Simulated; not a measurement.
# TeMoS (2H monolayer (Janus)): converging the G0W0 gap, part 2 of 2

How do accuracy and time trade against each other in G0W0 on TeMoS (2H monolayer (Janus))?

G0W0 on PBE, plane waves, PAW. Known limits of the many-body steps: not at the basis limit; coarse mesh for a sheet; no spin-orbit coupling.

So far. Step 4 (771 empty bands, screening to 110 eV): Against the run with 9×9×1 mesh, 358 empty bands, screening to 66 eV, the gap moves by +0.006 eV.

## (5) Changing the k mesh: 6×6×1 mesh, 358 empty bands, screening to 66 eV

Only the mesh changes. It samples the long-range screening, which converges on its own terms. Bands and cutoff differ from the step before, so it is read against an earlier run that matches them.

input.yaml

```yaml
crystal:
  lattice:
    - [3.3671754282, 0.0, 0.0]
    - [-1.6835877141, 2.9160594598, 0.0]
    - [0.0, 0.0, 30.0]
  atoms:
    - { symbol: Mo, position: [0.3333333333, 0.6666666667, 0.5072013274] }
    - { symbol: S, position: [0.6666666667, 0.3333333333, 0.5562519844] }
    - { symbol: Te, position: [0.6666666667, 0.3333333333, 0.4437480156] }
  periodic: [true, true, false]
kpoints:
  mp_grid: { grid: [6, 6, 1] }
hamiltonian:
  xc: pbe
scf:
  occupations: { method: fixed }
gw:
  n_empty_bands: 358
  ecut_chi: 66.0
  qp_bands: [v2, c2]
  qp_kpoints: band_edges
  screening: { model: contour_deformation }
```

Started as:

```bash
$ dft run input.yaml --threads 3 --pin off --max-ram 92160MiB --backend cuda --events-out ev --progress --plain --runs-dir out --devices 1 --max-vram 13GiB
```

Numbers of over 12 decimals in the logs are rounded to 6 here.

The log of the run:

```text
GPUs: using 1 of 1 available (devices: 1).
[...]
GPU FFT provider: cuFFT
GPU libraries: cuBLAS 13.8.2, cuFFT 12.4.0, cuSOLVER 12.3.4
Crystal: 3 atoms, lattice volume = 294.567 Å³
Basis set: ecut = 420 eV, 5825 PW (Γ)
Bands: 22, of which v1, the nominal top of the filled ones, is band 18 counted from 1 (17 counted from 0)
Symmetry: 6 space group operations
[...]
k-points: 7 of 36 (time reversal used)
[...]
1    20     -2.7961   -13.4857    -4.0656   -18.1992  0.6955    -2.1273    -2.1481  root
[...]
6    17     -7.2280   -18.9091     2.3030   -16.4615  0.6869    -7.3733    -7.3726  root
     6    18     -5.5130   -18.3779     0.4149   -18.0759  0.7006    -5.4005    -5.4002  root
     6    19     -4.1124   -15.6413    -3.6163   -19.9679  0.6926    -3.3807    -3.4021  root
     6    20     -3.0357   -13.3629    -3.9268   -17.9336  0.7023    -2.3709    -2.3919  root
[key lines of the parts left out:]
SCF converged after 8 iterations
Free energy (F): -12839.568852 eV
Fermi energy:    -5.111992 eV
```

Wall time 42 s (1 × NVIDIA H100 80GB HBM3 (shared by 6 runs) with 3 threads of AMD EPYC 7R13 (Zen 3), shared host); peak memory 1.6 GiB.

Numbers from this step:

```
bands summed                                 : 376
plane waves in the screening matrix          : 351
G0W0 gap on the mesh                         : 1.701 eV
k of the valence top                         : 0, 0, 0
k of the conduction bottom                   : 0.3333, 0.3333, 0
starting gap on the mesh                     : 0.9995 eV
least direct G0W0 gap on the computed points : 1.998 eV
```

Against the run with 9×9×1 mesh, 358 empty bands, screening to 66 eV, the gap moves by −0.011 eV.

## (6) Changing the k mesh: 3×3×1 mesh, 358 empty bands, screening to 66 eV

Edit input.yaml of step 5 so:

```diff
@@ -11,3 +11,3 @@
 kpoints:
-  mp_grid: { grid: [6, 6, 1] }
+  mp_grid: { grid: [3, 3, 1] }
 hamiltonian:
```

The log of the run:

```text
GPUs: using 1 of 1 available (devices: 1).
[...]
GPU FFT provider: cuFFT
GPU libraries: cuBLAS 13.8.2, cuFFT 12.4.0, cuSOLVER 12.3.4
Crystal: 3 atoms, lattice volume = 294.567 Å³
Basis set: ecut = 420 eV, 5825 PW (Γ)
Bands: 22, of which v1, the nominal top of the filled ones, is band 18 counted from 1 (17 counted from 0)
Symmetry: 6 space group operations
[...]
k-points: 3 of 9 (time reversal used)
[...]
1    19     -3.7620   -13.5670    -3.9006   -17.9820  0.6835    -3.2302    -3.2476  root
     1    20     -3.3142   -14.7663    -4.0035   -19.3719  0.6752    -2.6845    -2.7120  root
     2    17     -7.2246   -18.8524     2.3903   -16.4251  0.6868    -7.2623    -7.2616  root
     2    18     -5.4193   -18.7062     0.8628   -17.9976  0.6801    -5.2662    -5.2652  root
     2    19     -4.0443   -15.0487    -4.2426   -19.9410  0.6676    -3.3633    -3.3947  root
     2    20     -3.0035   -13.3851    -4.0292   -17.9456  0.6841    -2.4530    -2.4723  root
[key lines of the parts left out:]
SCF converged after 9 iterations
Free energy (F): -12839.653899 eV
Fermi energy:    -5.075159 eV
```

Wall time 18 s (1 × NVIDIA H100 80GB HBM3 (shared by 6 runs) with 3 threads); peak memory 1.3 GiB.

This step gave:

* bands summed: 376
* plane waves in the screening matrix: 351
* G0W0 gap on the mesh: 1.612 eV
* k of the valence top: 0, 0, 0
* k of the conduction bottom: 0.3333, 0.3333, 0
* starting gap on the mesh: 1.031 eV
* least direct G0W0 gap on the computed points: 1.871 eV

Against the run with 6×6×1 mesh, 358 empty bands, screening to 66 eV, the gap moves by −0.09 eV, while the start moved by +0.03 eV.

## (7) The runs together

Times are wall times on 1 × NVIDIA H100 80GB HBM3 (shared by 6 runs) with 3 threads of AMD EPYC 7R13 (Zen 3), shared host, good to a factor of about two.

| mesh | files | frequency | bands summed | cutoff (eV) | start (eV) | G0W0 (eV) | time | host memory (GiB) |
| --- | --- | --- | --- | --- | --- | --- | --- | --- |
| 9×9×1 | default PAW | contour deformation | 144 | 33 | 1.000 | 1.749 | 33 s | 1.3 |
| 9×9×1 | default PAW | contour deformation | 376 | 66 | 1.000 | 1.712 | 71 s | 1.9 |
| 9×9×1 | default PAW | contour deformation | 789 | 110 | 1.000 | 1.718 | 5.1 min | 3.4 |
| 6×6×1 | default PAW | contour deformation | 376 | 66 | 1.000 | 1.701 | 42 s | 1.6 |
| 3×3×1 | default PAW | contour deformation | 376 | 66 | 1.031 | 1.612 | 18 s | 1.3 |

The parts of the quasiparticle energy at the two band edges (eV; QP = start + Σx + Σc − Vxc):

| run | edge | start | Σx | Σc | Vxc | Z | QP |
| --- | --- | --- | --- | --- | --- | --- | --- |
| 144 bands | valence top | -5.11 | -18.00 | 1.19 | -17.16 | 0.71 | -4.76 |
| 144 bands | conduction bottom | -4.11 | -15.71 | -3.16 | -19.97 | 0.70 | -3.01 |
| 376 bands | valence top | -5.11 | -18.00 | 0.84 | -17.16 | 0.70 | -5.11 |
| 376 bands | conduction bottom | -4.11 | -15.71 | -3.55 | -19.97 | 0.69 | -3.40 |
| 789 bands | valence top | -5.11 | -18.00 | 0.64 | -17.16 | 0.70 | -5.31 |
| 789 bands | conduction bottom | -4.11 | -15.71 | -3.74 | -19.97 | 0.69 | -3.59 |

## (8) What came out

| Quantity | Value |
| --- | --- |
| 144 bands, 33 eV | 1.749 eV |
| 376 bands, 66 eV | 1.712 eV |
| 789 bands, 110 eV | 1.718 eV |
| mesh and start | 9×9×1, PBE |

**Reading.** From 144 to 789 bands the gap moves by −0.03 eV while the time grows 9.3-fold. Σc changes by −0.55 eV at the valence top and −0.59 eV at the conduction bottom, so the levels themselves move more than the gap between them. The gap turns back along the series, so no limit is drawn from it. On the 6×6×1 mesh in place of 9×9×1 the gap differs by −0.01 eV, of which −0.0001 eV is already in the start. On the 3×3×1 mesh in place of 9×9×1 the gap differs by −0.10 eV, of which +0.03 eV is already in the start. The mesh in the plane is coarse for a sheet; gap and any exciton binding can still move on denser ones. The many-body steps are scalar-relativistic: spin-orbit coupling is not in them.

[Paths, hosts, dates, memory and timing lines, banners, echoed tables and standing remarks are left out of the program output.]

[Logs are printed without paths, hosts, clocks, repeated set-up lines and the standing remarks that a program may print on its own settings, such as how far it seeks lower states.]

[Runs of the session that timed out or met a known fault of the program may be left out.]

[Cells called generated may have been cut or substituted from an entry of the Crystallography Open Database or the Materials Project.]

[Hosts, paths, dates, database ids (printed as entryN), source tags and the programs' standing remarks are cut or masked in the printed files.]
